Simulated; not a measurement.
Computed results, one entry a study.

**How settings change the result for generalised stacking fault on (110) of a LiCl-LiBr solid solution (56 atoms)**

The cell holds 56 atoms: 28 Li, 10 Br and 18 Cl. Its edges and angles: a = 7.448 Å, b = 5.266 Å, c = 26.384 Å, α = 90.0°, β = 84.6°, γ = 90.0°. It derives from LiCl and LiBr. rock-salt LiCl (a = 5.2663 A), cell with z along [110], 2 x 1 x 7 periods; the third cell vector is tilted by 0.667 of 1/2[1-10] and lengthened by 0.2 A, so the cell holds one fault; displaced by a Gaussian of 0.01 A; 10 of 28 Cl sites given to Br at random (lattice constant by Vegard's rule between LiCl and LiBr). The structure's axis is c.

```yaml
method: Kohn-Sham DFT, PBE, PAW (set soft_2), plane waves (and 4 further levels or steps)
program: unnamed code
settings_of_one_run: cutoff 420 eV, 2×3×1 k-mesh, Gaussian occupations, smearing width 0.025 eV, threads 4, repeats 1×1×1
cost: 9 runs, 8.8 min in all on 4 threads of Arm Neoverse V2, shared host (the runs of this entry)
notes: At 56 atoms the fastest of the runs at a preset level, support functions low, takes roughly 1.7 times the time of plane waves (whose run also made extra analyses, so the like-for-like ratio is larger), in 15 SCF cycles against 8. The geometry was built by rule, was displaced at random and isn’t relaxed at this level: its force components are 0.34 eV/Å r.m.s. The host structure and its lattice constant were typed by rule, without a check against the phase diagram.
free_energy_per_atom: -948.0106 eV/atom
density: 2.63 g/cm³
pressure: 1.071 GPa
r_m_s_force_component: 0.3361 eV/Å
spacing_of_highest_filled_and_lowest_empty_level: 5.398 eV
wall_time_of_the_8_dft_runs: 8.8 min
```

No finished run tests a higher cutoff or a denser k-mesh on its own, so convergence there is open. Of the numerical variants, support functions medium (0.031 %), support functions low (0.036 %) and cutoff 300 eV (0.14 %) stay within 1 % of the reference; cutoff 200 eV (3.1 %) lies over 1 %. Among the changes of functional, dispersion, potentials or spin set against this reference that can be judged, functional LDA moves the forces most, by 21 meV/Å r.m.s. (6.3 %). Left aside here: basis.ecutrho_ratio = 6, magnetization.spin_polarized = true and scf.initial_density.chi_scale = 0.3 (0.01 meV/Å).

[Logs are printed without paths, hosts, clocks, repeated set-up lines and the standing remarks that a program may print on its own settings, such as how far it seeks lower states.]

[Hosts, paths, dates, database ids (printed as entryN), source tags and the programs' standing remarks are cut or masked in the printed files.]
